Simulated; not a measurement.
# ZrS2 on WS2: bands of a van der Waals stack, part 3 of 4

Aim: the bands of ZrS2 on WS2, sorted by sheet, and how their edges line up. Spin–orbit coupling is left out of the bands unless a step names it.

DFT, PBEsol, plane-wave PAW, default files, scalar-relativistic.

So far, gap on the k-mesh (eV): step 2 (relaxing the atoms) 0.441.

**3. Unfolding onto the small cell (continued)**

Shapes are the site's partial DOS without matrix elements, which overweights lines from ligand s bands. The intensity by emission energy less the core level's binding energy, zero at the valence-band maximum; read off at these points; values in % of the unpolarised maximum:

```csv
emission energy less the core level's binding energy (eV),S K-beta,"S K-beta, E along x","S K-beta, E along y","S K-beta, E along z","S L2,3",Zr L-beta2,W L-beta5
-29.0,0.332,0.333,0.333,0.329,0.298,0.437,1.80
-28.0,0.542,0.548,0.548,0.529,0.470,0.544,1.97
-27.0,0.593,0.612,0.612,0.554,0.520,0.589,2.16
-26.0,0.402,0.415,0.415,0.377,0.402,0.553,2.38
-25.0,0.289,0.294,0.294,0.279,0.377,0.534,2.65
-24.0,0.250,0.251,0.251,0.247,0.408,0.553,2.96
-23.0,0.243,0.242,0.242,0.243,0.473,0.601,3.34
-22.0,0.252,0.250,0.250,0.255,0.570,0.674,3.79
-21.0,0.272,0.270,0.270,0.278,0.710,0.775,4.36
-20.0,0.303,0.299,0.299,0.312,0.916,0.912,5.08
-19.0,0.346,0.339,0.339,0.359,1.24,1.10,6.01
-18.0,0.406,0.395,0.395,0.427,1.77,1.38,7.25
-17.0,0.497,0.478,0.478,0.535,2.78,1.79,8.94
-16.0,0.658,0.616,0.616,0.741,5.20,2.49,11.3
-15.0,1.01,0.909,0.909,1.21,13.0,3.81,14.4
-14.0,1.62,1.47,1.47,1.94,31.4,6.66,18.1
-13.0,2.31,2.05,2.05,2.83,82.3,13.0,21.5
-12.0,2.06,1.80,1.80,2.60,88.3,18.1,23.4
-11.0,1.76,1.68,1.68,1.92,24.0,12.2,24.6
-10.0,2.08,2.09,2.09,2.05,7.80,7.68,27.2
-9.0,3.02,3.11,3.11,2.83,3.93,6.65,32.5
-8.0,5.38,5.67,5.67,4.80,2.52,7.75,41.9
-7.0,14.4,15.6,15.6,11.9,2.65,11.5,55.5
-6.0,35.3,38.2,38.2,29.6,4.30,21.4,71.2
-5.0,54.5,54.3,54.3,55.0,7.20,47.4,85.3
-4.0,85.3,87.7,87.7,80.6,7.53,85.8,95.5
-3.3,97.3,104,104,84.2,5.32,99.8,99.2
-3.0,99.4,103,103,93.2,5.69,97.6,99.9
-2.0,99.9,94.0,94.0,112,5.89,63.1,97.7
-1.8,98.5,90.4,90.4,115,5.42,56.2,96.4
-1.0,61.9,52.0,52.0,81.8,3.14,32.8,88.1
0.0,16.5,13.6,13.6,22.3,0.970,15.1,70.8
1.0,5.52,4.98,4.98,6.58,0.349,8.07,51.5
```

The broadened DOS, unweighted empty DOS by E, zero at the valence-band maximum; read off at these points:

```csv
E (eV),"broadened DOS, unweighted empty DOS (states/eV/cell)"
-0.96,0
-0.76,0
-0.56,0
-0.36,7.9e-4
-0.16,0.0145
0.04,0.136
0.14,0.328
0.34,1.21
0.54,2.64
0.74,4.14
0.94,5.51
1.14,6.22
1.34,6.16
1.54,5.90
1.74,6.49
1.94,9.33
2.04,11.4
2.24,15.8
2.44,20.1
2.64,24.5
2.84,25.7
3.04,22.6
```

Recipe: projected DOS times atomic cross section and asymmetry factor (unpolarised light, 90° from the beam), occupied states only, Fermi edge at 300 K, a Lorentzian width of 0.2 eV growing by 0.08 eV per eV of binding energy, and a resolution of 0.45 eV. Each atom is damped by exp[−depth/(λ cos θ)], θ = 60° from the normal, λ from the universal curve. Curves are cut 10 eV under the photon energy, above any shell that the free atom's threshold puts out of reach, or at the lower edge of the window: 11 eV at 21.2 eV, 29.4 eV at 60 eV, 29.4 eV at 1486.7 eV and 29.4 eV at 8047.8 eV. A star in tables and legends marks shells that hold the states left over by the projection (1.0 % of the filled ones), a stand-in for orbitals that the files don't project on. Matrix elements of the solid and inelastic losses aren't modelled, nor non-dipole terms, which matter above 3 keV.

Share of each shell in the spectrum's area (%), by photon energy:

```csv
shell,21.2 eV,60 eV,1486.7 eV,8047.8 eV
S 3s,0.0,20.4,22.2,28.8
S 3p,42.8,41.6,12.5,3.0
W 6s,0.0,0.0,0.4,2.1
W 5d,24.4,6.1,18.0,23.4
Zr 4p,0.0,25.2,41.3,40.3
Zr 4d,32.5,6.2,5.0,0.9
```

Cross sections used, in Mb an electron:

```csv
shell,21.2 eV,60 eV,1486.7 eV,8047.8 eV
S 3s,-,0.19,9.8e-4,1.5e-5
S 3p,1.1,0.18,2.5e-4,8.4e-7
W 6s,0.033,0.014,2.4e-4,1.2e-5
W 5d,5.5,0.55,0.0015,1.9e-5
Zr 4p,-,0.21,0.0024,3.5e-5
Zr 4d,5.5,0.081,5.6e-4,1.5e-6
```

Regions along c: top from 11.7 to 22.8 Å, bottom from 0.3 to 11.7 Å.

States with weight above 0.08 nearest the zero at K of the zone, within the window kept, -5.8 to 3.9 eV (levels that the program groups as degenerate share a row):

```csv
E (eV),"weight, total","weight, top","weight, bottom"
-1.99,0.87,0.30,0.56
-1.73,0.94,0.00,0.94
-1.38,0.11,0.00,0.11
-1.34,0.25,0.00,0.25
-1.26,0.08,0.00,0.08
-1.06,0.36,0.01,0.34
-1.04,0.72,0.04,0.67
0.00,0.17,0.00,0.16
1.73,0.50,0.50,0.00
1.75,0.50,0.50,0.00
```

States with weight above 0.08 nearest the zero at Γ of the zone, within the window kept, -5.8 to 3.9 eV (levels that the program groups as degenerate share a row):

```csv
E (eV),"weight, total","weight, top","weight, bottom"
-1.99,0.27,0.01,0.26
-1.73,0.12,0.00,0.12
-1.38,0.79,0.16,0.63
-1.34,1.51,0.01,1.50
-1.26,0.83,0.45,0.38
-1.06,0.28,0.01,0.27
-1.04,0.57,0.05,0.52
-0.64,1.95,1.94,0.02
0.00,0.67,0.15,0.52
1.00,1.99,1.99,0.00
```

The largest force component on a free atom is 0.104 eV/Å. The relaxation held a dispersion term that this run leaves out, so the two needn't agree; the term doesn't enter the levels.

**4. Unfolding onto the lower sheet**

The supercell folds the bands of 4 small cells together. Projecting each state on the small cell's wave vectors undoes that and gives the initial-state part of what angle-resolved photoemission maps, without matrix elements.

input.yaml reads:

```yaml
crystal:
  lattice:
    - [6.3016713852, 0.0, 0.0]
    - [-3.1508356926, 5.4574075059, 0.0]
    - [0.0, 0.0, 23.195997001]
  atoms:
    - { symbol: S, position: [0.3354401407, 0.335023226, 0.6922012481] }
    - { symbol: S, position: [0.664976774, 0.0004169147, 0.6922012481] }
    - { symbol: S, position: [-0.0004169147, 0.6645598593, 0.6922012481] }
    - { symbol: Zr, position: [0.0, 0.0, 0.6314239486] }
    - { symbol: Zr, position: [0.3333333333, 0.6666666667, 0.6297142063] }
    - { symbol: Zr, position: [0.6666666667, 0.3333333333, 0.6290943305] }
    - { symbol: S, position: [0.330647574, 0.9995856777, 0.5681947682] }
    - { symbol: S, position: [0.6689381037, 0.669352426, 0.5681947682] }
    - { symbol: S, position: [0.0004143223, 0.3310618963, 0.5681947682] }
    - { symbol: S, position: [0.0001686146, 0.502164089, 0.4400415301] }
    - { symbol: S, position: [0.0, 0.0, 0.4405211741] }
    - { symbol: S, position: [0.497835911, 0.4980045256, 0.4400415301] }
    - { symbol: S, position: [0.5019954744, -0.0001686146, 0.4400415301] }
    - { symbol: W, position: [0.1654234128, 0.3330513752, 0.3729469004] }
    - { symbol: W, position: [0.1676279624, 0.8345765872, 0.3729469004] }
    - { symbol: W, position: [0.6666666667, 0.3333333333, 0.3729322401] }
    - { symbol: W, position: [0.6669486248, 0.8323720376, 0.3729469004] }
    - { symbol: S, position: [3.96915e-05, 0.5009612968, 0.3055808551] }
    - { symbol: S, position: [0.0, 0.0, 0.3055887787] }
    - { symbol: S, position: [0.4990387032, 0.4990783947, 0.3055808551] }
    - { symbol: S, position: [0.5009216053, -3.96915e-05, 0.3055808551] }
kpoints:
  mp_grid: { grid: [6, 6, 1] }
scf:
  occupations: { method: fermi_dirac, width: 0.02 }
  n_extra_bands: 23
hamiltonian:
  xc: pbesol
  pseudopotentials: { kind: paw }
output:
  forces: true
  write_potential: true
  volumetric_format: []
  eigenstates:
    kpoints:
      - [0.33333333, 0.33333333, 0.0]
      - [0.25, 0.375, 0.0]
      - [0.16666667, 0.41666667, 0.0]
      - [0.08333333, 0.45833333, 0.0]
      - [0.0, -0.5, 0.0]
      - [-0.08333333, -0.45833333, 0.0]
      # [... 29 more points ...]
      - [0.25, 0.25, 0.0]
      - [0.29166667, 0.29166667, 0.0]
    e_range: [-6.0, 4.0]
    unfold:
      supercell_matrix: [[2, 2, 0], [-2, 0, 0], [0, 0, 1]]
      layers: { axis: 3, edges: [0.013805, 0.504358, 0.983976] }
efield:
  axis: 3
  dipole_correction: true
```

Run with:

```bash
> dft run input.yaml --threads 4 --pin off --max-ram 20480MiB --backend cpu --events-out ev --progress --plain --runs-dir out
```

Numbers of over 12 decimals in the logs are rounded to 6 here.

The log of the run:

```text
[...]
Crystal: 21 atoms, lattice volume = 797.729 Å³
Basis set: ecut = 420 eV, 15629 PW (Γ), exchange–correlation on 90×90×320 points (8 copies of the dense FFT grid, shifted against one another)
Bands: 111, of which v1, the nominal top of the filled ones, is band 88 counted from 1 (87 counted from 0)
Symmetry: 3 space group operations
[...]
k-points: 8 of 36 (time reversal used)
[...]
SCF iter   1: F=—  HF=-65825.633787 eV  |F-HF|=—  |Δ(HF+E_count)|=         —  Δρ=5.67e-3  dr2=9.33e-1  ethr=1.77e-3  p=-0.147 e·Å  D=-3.33e-2 V/Å  ΔV_dip=0.77 eV  dr2_dipole=1.30e-1  V_vac-E_F(+/−)=5.85/5.08 eV  ⟨swp⟩=8.2  Hψ=4066  notcnv=0  defer=14
[...]
SCF iter  12: F=-65825.487078 eV  HF=-65825.487078 eV  |F-HF|=3.20e-10  |Δ(HF+E_count)|=   1.50e-8  Δρ=6.71e-7  dr2=6.92e-9  ethr=5.68e-11  p=-0.031 e·Å  D=-7.02e-3 V/Å  ΔV_dip=0.16 eV  dr2_dipole=1.87e-9  V_vac-E_F(+/−)=5.58/5.42 eV  ⟨swp⟩=8.0  Hψ=6293  notcnv=0
SCF 1 converged in 12 iterations: F = -65825.487078 eV  dr2 = 6.92e-9
[...]
SCF converged after 12 iterations
Free energy (F): -65825.487078 eV
[...]
Internal energy: -65825.487077 eV  (E = F + TS)
E sigma→0 (E₀):  -65825.487077 eV
Entropy (-TS):   -0.000001 eV (-0.000 meV/atom)
Fermi energy:    2.368850 eV
Dipole field:    D = -0.007046 V/Å  (p = -0.031062 e·Å, saw-weighted, corrected)
Work function:   Φ+ = 5.5842 eV   Φ− = 5.4208 eV
[...]
--- Forces (eV/Å), atoms counted from 1 ---
  atom   1  S      0.00131200     0.00353632     0.06158419
  atom   2  S     -0.00371854    -0.00063194     0.06158419
  atom   3  S      0.00240655    -0.00290438     0.06158419
  atom   4  Zr     0.00000000     0.00000000     0.10357949
  atom   5  Zr     0.00000000     0.00000000     0.10337517
  atom   6  Zr     0.00000000     0.00000000     0.10391854
  atom   7  S     -0.00358801    -0.00145147     0.04667006
  atom   8  S      0.00053700     0.00383304     0.04667006
  atom   9  S      0.00305101    -0.00238157     0.04667006
  atom  10  S     -0.00070219     0.00166130    -0.01605162
  atom  11  S     -0.00000000     0.00000000    -0.01893404
  atom  12  S     -0.00108764    -0.00143876    -0.01605162
  atom  13  S      0.00178982    -0.00022254    -0.01605162
  atom  14  W     -0.00002633    -0.00009785    -0.07567076
  atom  15  W     -0.00007157     0.00007173    -0.07567076
  atom  16  W     -0.00000000    -0.00000000    -0.07406391
  atom  17  W      0.00009790     0.00002612    -0.07567076
  atom  18  S      0.00010825     0.00020010    -0.06718110
  atom  19  S     -0.00000000     0.00000000    -0.06589442
  atom  20  S     -0.00022742    -0.00000630    -0.06718110
  atom  21  S      0.00011917    -0.00019380    -0.06718110
  max |Σ_I F_I| component: 3.32e-5 eV/Å
--- Band table (eV; the first three rows and the last of 8) ---
  k-point 0: bands = [... 84 lower, 1.1196, 1.5177, 1.5177, 2.1577, 3.1606, 3.1606, 3.8896, 3.9069, ... 19 higher]
  k-point 1: bands = [... 84 lower, 1.2125, 1.3432, 1.3521, 2.0868, 3.3406, 3.4032, 3.6115, 3.8183, ... 19 higher]
  k-point 2: bands = [... 84 lower, 1.2061, 1.4179, 1.4287, 1.7699, 2.9955, 3.5544, 3.6468, 3.6968, ... 19 higher]
  k-point 7: bands = [... 84 lower, 1.1590, 1.1760, 1.1766, 2.0327, 2.7724, 2.7780, 2.7853, 3.9292, ... 19 higher]
```

Wall time 3.6 min (4 threads of Arm Neoverse V1, shared host); peak memory 3.4 GiB; 14 min of CPU time.

A(k,E), total over k along the path and E. Zero: valence-band maximum.

Ten even steps from '_' (0.1 eV⁻¹) to '@' (8.5 eV⁻¹), each cell a mean:
```
__....__________....____________::..__..::..::..__..--::..__
::::--++==::..____..::__......::....::..____::::::::..::::::
........::==++====++%%@@@@@@@@##**==--::====--::----........
____..::::::::==++++--::--::::--========--::::::....::::____
..::..__::::::::::..__..............____..____________..::..
..____..____________..............::::::..______....______..
____..____________..__________..________............::..____
::..________......____________________________________..::::
____________________________________________________________
::..______________..::::....::..________________________::::
____....________::______________....________......::::..____
__......------::........__........::::____::--::::..________
::..____..::--::::::....::....::::::::--++--::::..........::
__....::----::::....--========::..::==++--::::::----::....__
__..::::..__::::::--....--::..::==--::........::::--::::..__
::..::::::--....--==**==::--++==----::..::--::::::::--::..::
::......--::--====--::======--::--::--++==::........::..::::
++++++++::::::--....::..__....::..::......--==--==----++++++
----------::::::----....::....::==::::......::--::..::::----
------::::--::::::..::::....::....::::............------==--
::....__::::::..____________________::--==::..............::
______....________________________________::::::::..________
```
Columns: k along the path (Å⁻¹) from 0 to 3.15; rows upwards: E (eV) from -5.49 to 3.91.

A(k,E), top over k along the path and E. Zero: valence-band maximum.

Values in eV⁻¹, 12 rows by 16 columns, each cell a mean:
```
0.12 0.26 0.21 0.16 0.23 0.18 0.13 0.13 0.20 0.35 0.18 0.12 0.11 0.16 0.25 0.12
0.80 0.70 0.93 1.82 1.73 1.43 1.34 1.31 1.50 1.43 1.31 0.97 0.98 0.84 0.80 0.83
0.14 0.40 0.89 0.25 0.39 0.83 1.39 1.27 0.74 0.59 0.62 0.79 0.77 0.54 0.25 0.12
0.28 0.75 0.28 0.11 0.70 0.89 0.34 0.52 0.81 0.71 0.93 0.96 0.78 1.08 1.06 0.25
1.00 0.41 0.41 0.73 0.30 0.05 0.07 0.06 0.13 0.26 0.10 0.05 0.08 0.06 0.20 1.03
0.06 0.08 0.06 0.05 0.10 0.12 0.14 0.12 0.13 0.10 0.08 0.16 0.63 0.15 0.12 0.07
1.02 0.78 0.64 0.73 0.59 0.48 0.43 0.45 0.50 0.61 0.56 0.71 0.35 0.75 0.66 0.98
0.67 0.99 1.50 1.19 1.00 0.73 0.70 0.75 0.81 0.99 1.20 0.79 0.77 1.05 1.09 0.70
0.90 1.11 1.27 1.66 1.37 1.29 1.06 1.08 1.33 1.23 1.51 1.59 1.26 1.27 1.39 0.98
1.77 1.86 1.39 1.00 0.96 0.82 0.78 0.84 0.88 1.50 1.38 1.53 1.67 1.44 1.34 1.71
1.47 0.75 0.65 0.74 0.83 1.13 1.35 1.28 0.98 0.50 0.63 0.95 1.19 1.23 1.20 1.53
0.26 0.47 0.35 0.12 0.11 0.09 0.09 0.09 0.17 0.18 0.20 0.10 0.08 0.12 0.28 0.20
```
Columns: k along the path (Å⁻¹) from 0 to 3.15; rows upwards: E (eV) from -5.49 to 3.91.

A(k,E), bottom over k along the path and E. Zero: valence-band maximum.

Ten even steps from '0' (0.0 eV⁻¹) to '9' (7.4 eV⁻¹), each cell a mean:
```
011000001100000021012221013210
223542000121111201210022221222
000013432469998542002432220000
001210023320001334442100002100
121012222000000000000000000121
100000000000000000000000000001
000000000000000000000000000000
000000000000000000000000000000
000000000000000000000000000000
210000000122122200000000000122
002100002000000011000000022100
000122321111001111200122200000
000011211111111111124432100000
000111000024444101342111210000
012100221210110232100000122110
100012002343124322100000001011
000010012214442110122000001000
223311121120001201001222222432
222222212200000121000000000022
122222111000000002210100112221
200012210000000000234222110002
000110000000000000000222210000
```
Columns: k along the path (Å⁻¹) from 0 to 3.15; rows upwards: E (eV) from -5.49 to 3.91.

Peaks of A(k,E) at the labelled points: for each region the eleven nearest the zero at most, each over 6 % of that point's highest, and the highest may be left out; weight and spread sum the levels within three half widths or 0.3 eV, so near peaks share levels. Peaks of the spectral function, the first 40 of 96 rows:

```csv
point,weight on,E (eV),A (1/eV),weight near the peak,rms spread of levels (eV)
K,total,-3.03,4.293,0.769,0.026
K,total,-2.57,5.714,0.908,0.01
K,total,-1.57,4.444,0.886,0.053
K,total,-1.25,3.397,0.607,0.089
K,total,-0.99,0.701,0.607,0.089
K,total,-0.13,6.335,0.991,0
K,total,0.61,6.265,1.021,0.005
K,total,1.77,6.389,1.041,0.036
K,total,2.55,1.394,0.453,0.114
K,total,2.71,1.408,0.527,0.124
K,total,2.85,1.453,0.765,0.14
K,top,-3.59,4.761,1.375,0.123
K,top,-3.03,3.719,0.701,0.027
K,top,-2.57,0.421,0.056,0.037
K,top,-1.57,4.043,0.825,0.053
K,top,-1.25,3.022,0.546,0.09
K,top,-0.99,0.607,0.546,0.09
K,top,0.61,6.138,1.008,0.005
K,top,2.55,1.308,0.443,0.115
K,top,2.71,1.233,0.486,0.122
K,top,2.83,1.095,0.757,0.205
K,top,3.07,1.478,0.434,0.12
K,bottom,-4.05,3.769,0.89,0.139
K,bottom,-3.77,1.181,0.858,0.172
K,bottom,-3.59,1.256,1.133,0.135
K,bottom,-3.41,5.467,0.968,0.058
K,bottom,-3.03,0.574,0.069,0.017
K,bottom,-2.57,5.293,0.852,0.005
K,bottom,-1.57,0.401,0.061,0.031
K,bottom,-0.13,6.255,0.986,0
K,bottom,1.77,6.34,1.002,0.016
K,bottom,3.01,1.208,0.978,0.105
K,bottom,3.25,4.982,0.944,0.083
Γ,total,-2.47,8.043,1.594,0.08
Γ,total,-2.27,2.092,1.851,0.171
Γ,total,-2.01,2.099,2.473,0.165
Γ,total,-1.73,12.9,2.251,0.088
Γ,total,-1.37,1.963,0.683,0.055
Γ,total,-1.25,3.439,0.727,0.079
Γ,total,-0.01,5.757,0.924,0
```

From the valence-band maximum. The planar mean, electrostatic potential by z:

```csv
z (Å),"planar mean, electrostatic potential (eV)"
0,5.71
1,5.64
2,5.63
3,5.63
4,5.63
5,5.56
6,3.92
7,-7.92
8,-9.33
9,-14.9
10,-8.41
11,1.14
12,4.55
13,-4.63
14,-7.93
15,-10.8
16,-5.61
17,3.73
18,5.71
19,5.79
20,5.79
21,5.80
22,5.79
23,5.73
```

Regions along c: top from 11.7 to 22.8 Å, bottom from 0.3 to 11.7 Å.

States with weight above 0.08 nearest the zero at Γ of the zone, within the window kept, -5.8 to 3.9 eV (levels that the program groups as degenerate share a row):

```csv
E (eV),"weight, total","weight, top","weight, bottom"
-2.02,0.12,0.12,0.00
-1.99,0.14,0.14,0.00
-1.73,1.99,0.00,1.99
-1.38,0.18,0.08,0.11
-1.26,0.50,0.23,0.27
0.00,0.92,0.07,0.85
1.00,0.14,0.14,0.00
1.73,0.38,0.38,0.00
1.75,0.38,0.38,0.00
2.05,0.45,0.43,0.03
```

States with weight above 0.08 nearest the zero at M of the zone, within the window kept, -5.8 to 3.9 eV (levels that the program groups as degenerate share a row):

```csv
E (eV),"weight, total","weight, top","weight, bottom"
-1.99,0.62,0.16,0.46
-1.38,0.27,0.03,0.24
-1.34,0.67,0.00,0.66
-1.26,0.17,0.07,0.09
-1.06,0.33,0.01,0.32
-1.04,0.66,0.04,0.62
-0.64,0.64,0.62,0.02
1.00,0.62,0.62,0.00
1.73,0.20,0.20,0.00
1.75,0.21,0.20,0.00
```

The largest force component on a free atom is 0.104 eV/Å. The relaxation held a dispersion term that this run leaves out, so the two needn't agree; the term doesn't enter the levels.

(Continued in part 4 of 4.)

[Logs are printed without paths, hosts, clocks, repeated set-up lines and the standing remarks that a program may print on its own settings, such as how far it seeks lower states.]

[Hosts, paths, dates, database ids (printed as entryN), source tags and the programs' standing remarks are cut or masked in the printed files.]

[Maps of the electrostatic potential energy from the program leave out the sawtooth potential of an applied field or a dipole correction, so their vacuum need not be flat; work functions include it.]
